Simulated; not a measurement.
**Localised basis functions on Σ13 (111) twist boundary in Al (156 atoms)**

Aim: test how closely localised support functions follow the reference on Σ13 (111) twist boundary in Al (156 atoms), and at what cost. A setting counts as converged where the r.m.s. difference of forces stays under 1 % of the r.m.s. force.

Method: Kohn-Sham DFT, PBE, PAW (set soft_2), plane waves.

## 1. The starting structure

The cell holds 156 atoms: 156 Al. Cell: a = 10.326 Å, b = 10.326 Å, c = 28.816 Å, α = 90.0°, β = 90.0°, γ = 60.0°. It derives from Al (fcc). Fcc Al (a = 4.05 Å); two grains turned against each other by 27.80 deg about [111]; 1 x 1 coincidence cells, 2 lattice periods a grain, two boundaries a cell, upper grain shifted by [0.305, 0.576] of the boundary cell and opened by 0.1 Å, one atom of each pair nearer than 1.575 Å removed; minimised with a classical potential (one cell length free). Regions: lower grain, 78 atoms (78 Al); upper grain, 78 atoms (78 Al).

Before any run, some limits are plain. The host structure and its lattice constant were typed by rule, without a check against the phase diagram.

## 2. Plane-wave single point

This run is the reference for what follows, at a cutoff of 420 eV.

The input, input.yaml:

```yaml
crystal:
  lattice:
    - [10.32551, 0.0, 0.0]
    - [5.16276, 8.94216, 0.0]
    - [0.0, 0.0, 28.81626]
  atoms:
    - { symbol: Al, position: [0.24691, 0.67749, 0.99088] }
    - { symbol: Al, position: [0.4763, 0.36637, 0.99022] }
    - { symbol: Al, position: [0.4279, 0.54472, 0.07368] }
    - { symbol: Al, position: [0.71285, 0.05999, 0.99249] }
    - { symbol: Al, position: [0.65907, 0.23844, 0.07347] }
    - { symbol: Al, position: [0.83862, 0.10893, 0.15599] }
    - { symbol: Al, position: [0.93884, 0.7479, 0.99092] }
    - { symbol: Al, position: [0.89064, 0.92889, 0.07368] }
    - { symbol: Al, position: [0.17657, 0.43987, 0.9909] }
    - { symbol: Al, position: [0.12078, 0.62174, 0.07316] }
    - { symbol: Al, position: [0.0695, 0.80107, 0.15597] }
    - { symbol: Al, position: [0.40272, 0.13286, 0.99057] }
    - { symbol: Al, position: [0.35197, 0.31351, 0.07401] }
    - { symbol: Al, position: [0.30011, 0.49368, 0.15597] }
    - { symbol: Al, position: [0.24883, 0.67302, 0.23842] }
    - { symbol: Al, position: [0.58226, 0.00643, 0.07354] }
    - { symbol: Al, position: [0.53126, 0.18578, 0.15596] }
    - { symbol: Al, position: [0.47982, 0.36522, 0.23836] }
    - { symbol: Al, position: [0.429, 0.54469, 0.32037] }
    - { symbol: Al, position: [0.71029, 0.0577, 0.23843] }
    - { symbol: Al, position: [0.6593, 0.23704, 0.32084] }
    - { symbol: Al, position: [0.83884, 0.11051, 0.40383] }
    - { symbol: Al, position: [0.63199, 0.82862, 0.99055] }
    - { symbol: Al, position: [0.8654, 0.52155, 0.99022] }
    - { symbol: Al, position: [0.81255, 0.69877, 0.07402] }
    - { symbol: Al, position: [0.76173, 0.87826, 0.15603] }
    - { symbol: Al, position: [0.09045, 0.21393, 0.99248] }
    - { symbol: Al, position: [0.04376, 0.39163, 0.07368] }
    - { symbol: Al, position: [0.99272, 0.57046, 0.15597] }
    - { symbol: Al, position: [0.94145, 0.74979, 0.23842] }
    - { symbol: Al, position: [0.8896, 0.92996, 0.32036] }
    - { symbol: Al, position: [0.27459, 0.08323, 0.07354] }
    [... 118 atom lines left out ...]
    - { symbol: Al, position: [0.99496, 0.80281, 0.90348] }
    - { symbol: Al, position: [0.15135, 0.18266, 0.90189] }
    - { symbol: Al, position: [0.71056, 0.59545, 0.73843] }
    - { symbol: Al, position: [0.58274, 0.77593, 0.82092] }
    - { symbol: Al, position: [0.45434, 0.95435, 0.90635] }
    - { symbol: Al, position: [0.76549, 0.7211, 0.90416] }
kpoints:
  mp_grid: { grid: [2, 2, 1] }
hamiltonian:
  xc: pbe
scf:
  occupations: { method: fermi_dirac, width: 0.1 }
output:
  forces: true
  stress: true
  populations: intrinsic
  dos:
    method: { smearing: { sigma: 0.1 } }
    de: 0.1
    projected:
      site_lists:
        Al: [Al]
        lower_grain: [0, 1, 2, 3, 4, 5, 6, 7, 8, 9, 10, 11, 12, 13, 14, 15, 16, 17, 18, 19, 20, 21, 22, 23, 24, 25, 26, 27, 28, 29, 30, 31, 32, 33, 34, 35, 36, 37, 38, 39, 40, 41, 42, 43, 44, 45, 46, 47, 48, 49, 50, 51, 52, 53, 54, 55, 56, 57, 58, 59, 60, 61, 62, 63, 64, 65, 66, 67, 68, 69, 70, 71, 72, 73, 74, 75, 76, 77]
        upper_grain: [78, 79, 80, 81, 82, 83, 84, 85, 86, 87, 88, 89, 90, 91, 92, 93, 94, 95, 96, 97, 98, 99, 100, 101, 102, 103, 104, 105, 106, 107, 108, 109, 110, 111, 112, 113, 114, 115, 116, 117, 118, 119, 120, 121, 122, 123, 124, 125, 126, 127, 128, 129, 130, 131, 132, 133, 134, 135, 136, 137, 138, 139, 140, 141, 142, 143, 144, 145, 146, 147, 148, 149, 150, 151, 152, 153, 154, 155]
  eigenvalues: true
  write_density: true
  write_potential: true
  volumetric_format: npy
```

Command:

```bash
dft run input.yaml --threads 4 --pin off --max-ram 8192MiB --backend cpu --events-out ev --progress --plain --runs-dir out
```

Numbers of over 12 decimals in the logs are rounded to 6 here.

The log of the run:

```text
Engine: dft, aarch64-unknown-linux-gnu
Pseudopotentials: kind: paw
Pseudopotential: Al, paw, valence charge 3, recommended cutoff 420 eV (normal), Al.paw
Functional definition: PBE
  parameter kappa = 0.804
  parameter beta = 0.066725
  exchange = pbe_x(kappa = kappa, mu = beta*pi^2/3)
  correlation = pbe_c(beta = beta)
Crystal: 156 atoms, lattice volume = 2660.673 Å³
Basis set: ecut = 420 eV, 52081 PW (Γ), exchange–correlation on 144×144×400 points (8 copies of the dense FFT grid, shifted against one another)
Bands: 390, of which v1, the nominal top of the filled ones, is band 234 counted from 1 (233 counted from 0)
Symmetry: 1 space group operations
Space group: P1 (ITA 1), of the structure as read, at distance tolerance 1.4e-4 Å
k-points: 4
Non-local potential: Al, projectors of the file, l = 0: 2, l = 1: 2, l = 2: 1
PAW form: soft (Blöchl's): semilocal exchange-correlation on the pseudo side does not see the compensation charge
PAW one-centre angular grid: Al, 110 points (default); XC on 64 Gauss nodes
Initial density: superposition of atomic densities (neutral atoms: chi_scale 0, normalization atom), corrected by the library's trained network
Initial wavefunctions: pseudopotential atomic-orbital guess
Functional: x = pbe(κ = 0.804, μ = 0.219515), c = pbe(β = 0.066725)
SCF iter   1: F=—  HF=-83852.605541 eV  |F-HF|=—  |Δ(HF+E_count)|=         —  Δρ=1.08e-3  dr2=7.14e-1  ethr=1.77e-3  ⟨swp⟩=6.5  Hψ=7993  notcnv=0  defer=46
preconditioner: auto → Kerker (q_TF=auto, 2.042 Å⁻¹)  [metal: Δε(μ)=0.018 eV  Ē_g=6.567 eV  σ=0.100 eV  W_gap=0.04  n_scr=372 (ndim 8)  ℏωp=15.6 eV  f_vac=0.000  D(μ)=45.67/eV (n_scr^D=226)]
SCF iter   2: F=—  HF=-83852.591741 eV  |F-HF|=—  |Δ(HF+E_count)|=   1.38e-2  Δρ=6.16e-4  dr2=1.95e-1  ethr=1.53e-4  ⟨swp⟩=1.0  Hψ=1796  notcnv=0  defer=66
SCF iter   3: F=—  HF=-83852.583111 eV  |F-HF|=—  |Δ(HF+E_count)|=   8.63e-3  Δρ=9.04e-5  dr2=7.09e-4  ethr=4.16e-5  ⟨swp⟩=1.0  Hψ=1405  notcnv=0  defer=66
SCF iter   4: F=—  HF=-83852.583014 eV  |F-HF|=—  |Δ(HF+E_count)|=   9.72e-5  Δρ=2.09e-5  dr2=1.42e-5  ethr=1.51e-7  ⟨swp⟩=2.0  Hψ=1615  notcnv=0  defer=66
SCF iter   5: F=—  HF=-83852.583015 eV  |F-HF|=—  |Δ(HF+E_count)|=   1.39e-6  Δρ=5.27e-6  dr2=2.76e-6  ethr=3.03e-9  ⟨swp⟩=2.0  Hψ=2430  notcnv=0  defer=66
SCF iter   6: F=-83852.583015 eV  HF=-83852.583015 eV  |F-HF|=1.42e-8  |Δ(HF+E_count)|=   1.30e-7  Δρ=9.35e-7  dr2=3.22e-8  ethr=2.14e-11  ⟨swp⟩=15.0  Hψ=10968  notcnv=0
SCF 1 converged in 6 iterations: F = -83852.583015 eV  dr2 = 3.22e-8
  greatest PAW one-centre occupation: 0.461 electrons in one spin orbital (limit 2), on the Al atom at site 42 (counted from 0), in its partial waves of l = 0
SCF converged after 6 iterations
Free energy (F): -83852.583015 eV
Harris-Foulkes:  -83852.583015 eV  (|F-HF|=1.42e-8)
Internal energy: -83851.055254 eV  (E = F + TS)
E sigma→0 (E₀):  -83851.819134 eV
Entropy (-TS):   -1.527761 eV (-9.793 meV/atom)
Fermi energy:    7.656494 eV
--- Per-component energies (eV) ---
  E_band       = 1523.087019
  E_kinetic    = 3473.540462
  E_local      = 1422.393005  (includes V_loc(G=0)·N_el)
  E_nonlocal   = 1614.378585
  E_hartree    = 27.392959
  E_xc         = -6166.919553
  E_vxc        = -4475.607146  (∫ρ·V_xc dr)
  E_paw        = -72898.758491  (= ΣΔE_a)
  E_vpaw       = -566.404180  (= ΣTr[D̂ρ^β])
  E_aug_tail   = -0.000339  (compensation charges beyond the density's cutoff)
  E_ewald      = -11323.081881
  E_smearing   = -1.527761  (= −TS)
  E_closure    = 0.000000  (closes the sum)
  Σ components = -83852.583015   (vs F -83852.583015, Δ=0.00e0)
--- Forces (eV/Å), atoms counted from 1 ---
  atom   1  Al    -0.00105016     0.01816569     0.06752367
  atom   2  Al     0.01421987    -0.01933529    -0.03363067
  atom   3  Al     0.01861519     0.00337543    -0.05704836
  atom   4  Al    -0.02275933    -0.00776666     0.17079083
  atom   5  Al    -0.01186995    -0.01647080    -0.06221151
  atom   6  Al    -0.00795815     0.00673139     0.03388098
  atom   7  Al    -0.01518248    -0.01035556     0.07188460
  atom   8  Al    -0.01194390     0.01362236    -0.05676046
  atom   9  Al     0.01583559    -0.00778751     0.07054337
  atom  10  Al    -0.00016450     0.00020987    -0.04536909
  atom  11  Al     0.01284735     0.00250105     0.03729982
  atom  12  Al    -0.00802164     0.02039938     0.00406030
  atom  13  Al    -0.00270095     0.00728210    -0.06328460
  atom  14  Al    -0.00458606    -0.01204391     0.03746726
[...]
atom 155  Al    -0.00054272    -0.00093064    -0.03326107
  atom 156  Al    -0.02382926     0.00193786     0.03436317
  max |Σ_I F_I| component: 8.30e-5 eV/Å
--- Stress (GPa, compression-positive) ---
       -0.764398      -0.000058      -0.000043
       -0.000058      -0.764522       0.000046
       -0.000043       0.000046      -3.149342
  P = ⅓ Tr σ = -1.5594 GPa (-15.594 kbar)
--- Band table (eV) ---
  k-point 0: bands = ["-3.3262", "-3.2177", "-3.0537", "-2.6636", [... 374 levels ...], "11.6989", "11.7420", "11.7548", "11.7548", "11.7554", "11.7678", "11.7678", "11.7773", "11.8035", "11.8230", "11.8230", "11.8290"]
[...]
--- intrinsic populations: 156 sites ---
  site symbol       q [e]
     0     Al      3.0112
     1     Al      2.9967
     2     Al      2.9912
[...]
155     Al      2.9966
  spilling = 0.000000 (of n_electrons = 468.000000)
```

The job ended after 3.6 min (4 threads of Arm Neoverse V2, shared host; peak memory 7.1 GiB; 14 min of CPU time).

Reading the cycles: dr2 is the Hartree energy of the density residual (eV), the measure of convergence; HF is the Harris–Foulkes estimate of the energy, which meets the free energy F at convergence.

The program notes that it cut back its work space to fit the memory limit.

Numbers from this run:

- free energy: -83852.5830 eV
- free energy per atom: -537.5166 eV/atom
- SCF cycles: 6
- pressure: -1.559 GPa
- r.m.s. force component: 0.03879 eV/Å
- longest force: 0.1747 eV/Å
- Fermi energy: 7.656 eV
- levels partly filled by over 2 per cent: 68

The r.m.s. force component of 0.039 eV/Å sets the scale for the differences below.

## 3. Support functions medium

The cell is solved in localised support functions. The level medium gives here a grid of 48×48×120 points and a radius of 3.90 Å.

This step: Kohn-Sham DFT, PBE, PAW (set soft_2), localised support functions (medium).

input.yaml, the sections that differ from step 2:

```yaml
scf:
  occupations: { method: fermi_dirac, width: 0.1 }
  eigensolver: { kind: { support_functions: { accuracy: medium } } }
  mixing: { beta: 0.2 }
  max_iter: 150
output:
  forces: true
# crystal, kpoints, hamiltonian: as in step 2
```

The log of the run:

```text
Warning: scf.eigensolver.kind.support_functions: disabling space-group detection — the functions' gradient is summed over unrotated k-points, so no spatial operation reduces the k-mesh or symmetrises the density; time reversal is kept, so that k and −k are solved as one point where they differ and the mesh holds both, and exact exchange and, on two spinor components, a DFT+U term hold to it where the run has them: [...]
settings of this run that can trade accuracy for cost: scf.eigensolver.kind.support_functions [...]
[...]
Crystal: 156 atoms, lattice volume = 2660.673 Å³
Basis set: ecut = 420 eV, 52081 PW (Γ), exchange–correlation on 144×144×400 points (8 copies of the dense FFT grid, shifted against one another)
Bands: 281, of which v1, the nominal top of the filled ones, is band 234 counted from 1 (233 counted from 0)
Symmetry: 1 space group operations
k-points: 4
[...]
Eigensolver: Support functions (medium, 48×48×120 points, laid for a spacing of at most 0.257060 Å, radius 3.895667 Å, 1 species' potentials softened for the grid, 1 wholly corrected for its errors in the mean over positions, 1 with the egg-box correction, energy correction by stochastic trace)
[...]
SCF iter   1: F=—  HF=-83788.465523 eV  |F-HF|=—  |Δ(HF+E_count)|=         —  Δρ=1.58e-2  dr2=7.55e0  ethr=1.00e-1
[...]
SCF iter   9: F=—  HF=-83852.579083 eV  |F-HF|=—  |Δ(HF+E_count)|=   7.90e-3  Δρ=2.24e-5  dr2=1.25e-5  ethr=5.63e-9  κ⁻¹=4.3e-9(r=7)
SCF iter  10: F=-83852.579082 eV  HF=-83852.579083 eV  |F-HF|=6.16e-7  |Δ(HF+E_count)|=   5.94e-8  Δρ=8.50e-6  dr2=2.15e-6  ethr=2.66e-9
SCF 1 converged in 10 iterations: F = -83852.676466 eV  dr2 = 2.15e-6
[...]
SCF converged after 10 iterations
Stability not checked: this state was not tested for a lower state beside it, because the mixer in use, unlike msr1, does not test its closes by its own steps (another_mixer; see scf.mixing.algorithm and scf.lower_state_search)
Free energy (F): -83852.676466 eV
[...]
Internal energy: -83851.153025 eV  (E = F + TS)
E sigma→0 (E₀):  -83851.914746 eV
Entropy (-TS):   -1.523441 eV (-9.766 meV/atom)
Fermi energy:    7.657483 eV
[...]
Σ components = -83852.676466   (vs F -83852.676466, Δ=0.00e0)
--- Forces (eV/Å), atoms counted from 1 ---
  atom   1  Al    -0.00075389     0.01746287     0.06814718
  atom   2  Al     0.01445113    -0.01912918    -0.03376445
  atom   3  Al     0.01835905     0.00366705    -0.05739843
  atom   4  Al    -0.02279122    -0.00758018     0.17198410
[...]
atom 156  Al    -0.02348980     0.00216763     0.03421839
  max |Σ_I F_I| component: 3.79e-3 eV/Å
--- Band table (eV) ---
[...]
guard bands above this table: 14 of the run's 281 bands (output.publish_guard_bands: true publishes all)
[...]
```

Elapsed: 96 s, on 4 threads; peak memory 4.5 GiB; 6.3 min of CPU time.

The program notes that the band table was not solved further than the SCF left it and it switched symmetry off.

Keys that differ from the reference: support_functions.accuracy = "medium", scf.max_iter = 150 and scf.mixing.beta = 0.2.

Forces differ from the reference by 0.50 meV/Å r.m.s., 1.3 % of their size, over a tolerance of 1 %; the energy by -0.60 meV/atom. The two runs also began from different starting densities, which bears on cycles and time.

## 4. Support functions low

The level low is asked for. Here it resolves to the same grid and radius as in the run with support functions medium, so the basis is not new.

This step: Kohn-Sham DFT, PBE, PAW (set soft_2), localised support functions (low).

input.yaml, the sections that differ from step 3:

```yaml
scf:
  occupations: { method: fermi_dirac, width: 0.1 }
  eigensolver: { kind: { support_functions: { accuracy: low } } }
  mixing: { beta: 0.2 }
  max_iter: 150
# crystal, kpoints, hamiltonian, output: as in step 3
```

The log of the run:

```text
[...]
Crystal: 156 atoms, lattice volume = 2660.673 Å³
Basis set: ecut = 420 eV, 52081 PW (Γ), exchange–correlation on 144×144×400 points (8 copies of the dense FFT grid, shifted against one another)
Bands: 281, of which v1, the nominal top of the filled ones, is band 234 counted from 1 (233 counted from 0)
Symmetry: 1 space group operations
k-points: 4
[...]
Eigensolver: Support functions (low, 48×48×120 points, laid for a spacing of at most 0.257060 Å, radius 3.895667 Å, 1 species' potentials softened for the grid, 1 wholly corrected for its errors in the mean over positions, 1 with the egg-box correction, energy correction by stochastic trace)
[...]
SCF iter   1: F=—  HF=-83788.465523 eV  |F-HF|=—  |Δ(HF+E_count)|=         —  Δρ=1.58e-2  dr2=7.55e0  ethr=1.00e-1
[...]
SCF iter   8: F=—  HF=-83852.571179 eV  |F-HF|=—  |Δ(HF+E_count)|=   1.07e-2  Δρ=3.63e-5  dr2=2.64e-5  ethr=5.25e-8  κ⁻¹=5.1e-8(r=6)
SCF iter   9: F=-83852.579082 eV  HF=-83852.579083 eV  |F-HF|=1.31e-6  |Δ(HF+E_count)|=   7.90e-3  Δρ=2.24e-5  dr2=1.25e-5  ethr=5.63e-9
SCF 1 converged in 9 iterations: F = -83852.676468 eV  dr2 = 1.25e-5
[...]
SCF converged after 9 iterations
[...]
Free energy (F): -83852.676468 eV
[...]
Internal energy: -83851.153025 eV  (E = F + TS)
E sigma→0 (E₀):  -83851.914746 eV
Entropy (-TS):   -1.523443 eV (-9.766 meV/atom)
Fermi energy:    7.657425 eV
[...]
Σ components = -83852.676468   (vs F -83852.676468, Δ=0.00e0)
--- Forces (eV/Å), atoms counted from 1 ---
  atom   1  Al    -0.00076256     0.01744102     0.06823958
  atom   2  Al     0.01445425    -0.01915034    -0.03365260
  atom   3  Al     0.01834689     0.00365859    -0.05750869
  atom   4  Al    -0.02278353    -0.00758587     0.17209911
[...]
atom 156  Al    -0.02350797     0.00218570     0.03412637
  max |Σ_I F_I| component: 3.80e-3 eV/Å
--- Band table (eV) ---
[...]
```

Elapsed: 94 s, on 4 threads; peak memory 4.5 GiB; 6.1 min of CPU time.

Keys that differ from the reference: support_functions.accuracy = "low", scf.max_iter = 150 and scf.mixing.beta = 0.2.

Forces differ from the reference by 0.52 meV/Å r.m.s., 1.3 % of their size, over a tolerance of 1 %; the energy by -0.60 meV/atom. The two runs also began from different starting densities, which bears on cycles and time.

## 5. Support functions high

The cell is solved in localised support functions. The level high gives here a grid of 48×48×144 points and a radius of 4.66 Å.

This step: Kohn-Sham DFT, PBE, PAW (set soft_2), localised support functions (high).

input.yaml, the sections that differ from step 4:

```yaml
scf:
  occupations: { method: fermi_dirac, width: 0.1 }
  eigensolver: { kind: { support_functions: { accuracy: high } } }
  mixing: { beta: 0.2 }
  max_iter: 150
# crystal, kpoints, hamiltonian, output: as in step 4
```

The log of the run:

```text
[...]
Crystal: 156 atoms, lattice volume = 2660.673 Å³
Basis set: ecut = 420 eV, 52081 PW (Γ), exchange–correlation on 144×144×400 points (8 copies of the dense FFT grid, shifted against one another)
Bands: 281, of which v1, the nominal top of the filled ones, is band 234 counted from 1 (233 counted from 0)
Symmetry: 1 space group operations
k-points: 4
[...]
Eigensolver: Support functions (high, 48×48×144 points, laid for a spacing of at most 0.228497 Å, radius 4.662400 Å, 1 species' potentials softened for the grid, 1 wholly corrected for its errors in the mean over positions, 1 with the egg-box correction, energy correction by stochastic trace)
[...]
SCF iter   1: F=—  HF=-83802.767091 eV  |F-HF|=—  |Δ(HF+E_count)|=         —  Δρ=1.65e-2  dr2=8.08e0  ethr=1.00e-1
[...]
SCF iter  13: F=—  HF=-83852.663839 eV  |F-HF|=—  |Δ(HF+E_count)|=   1.82e-4  Δρ=5.90e-7  dr2=8.32e-9  ethr=3.43e-12  κ⁻¹=4.2e-9(r=7)
SCF iter  14: F=-83852.664311 eV  HF=-83852.664311 eV  |F-HF|=1.34e-9  |Δ(HF+E_count)|=   4.72e-4  Δρ=5.35e-7  dr2=8.22e-9  ethr=1.78e-12
SCF 1 converged in 14 iterations: F = -83852.671753 eV  dr2 = 8.22e-9
[...]
SCF converged after 14 iterations
[...]
Free energy (F): -83852.671753 eV
[...]
Internal energy: -83851.144780 eV  (E = F + TS)
E sigma→0 (E₀):  -83851.908266 eV
Entropy (-TS):   -1.526973 eV (-9.788 meV/atom)
Fermi energy:    7.656439 eV
[...]
Σ components = -83852.671753   (vs F -83852.671753, Δ=0.00e0)
--- Forces (eV/Å), atoms counted from 1 ---
  atom   1  Al    -0.00106424     0.01807402     0.06797905
  atom   2  Al     0.01428156    -0.01941216    -0.03323933
  atom   3  Al     0.01862615     0.00338331    -0.05692893
  atom   4  Al    -0.02277043    -0.00772964     0.17129782
[...]
atom 156  Al    -0.02395073     0.00192519     0.03393304
  max |Σ_I F_I| component: 8.74e-4 eV/Å
--- Band table (eV) ---
[...]
```

The job ended after 4.8 min (4 threads; peak memory 5.9 GiB; 19 min of CPU time).

Keys that differ from the reference: support_functions.accuracy = "high", scf.max_iter = 150 and scf.mixing.beta = 0.2.

Forces differ from the reference by 0.14 meV/Å r.m.s., 0.37 % of their size, within a tolerance of 1 %; the energy by -0.57 meV/atom. The two runs also began from different starting densities, which bears on cycles and time.

[end of part 1 of 3]

[Logs are printed without paths, hosts, clocks, repeated set-up lines and the standing remarks that a program may print on its own settings, such as how far it seeks lower states.]

[Hosts, paths, dates, database ids (printed as entryN), source tags and the programs' standing remarks are cut or masked in the printed files.]
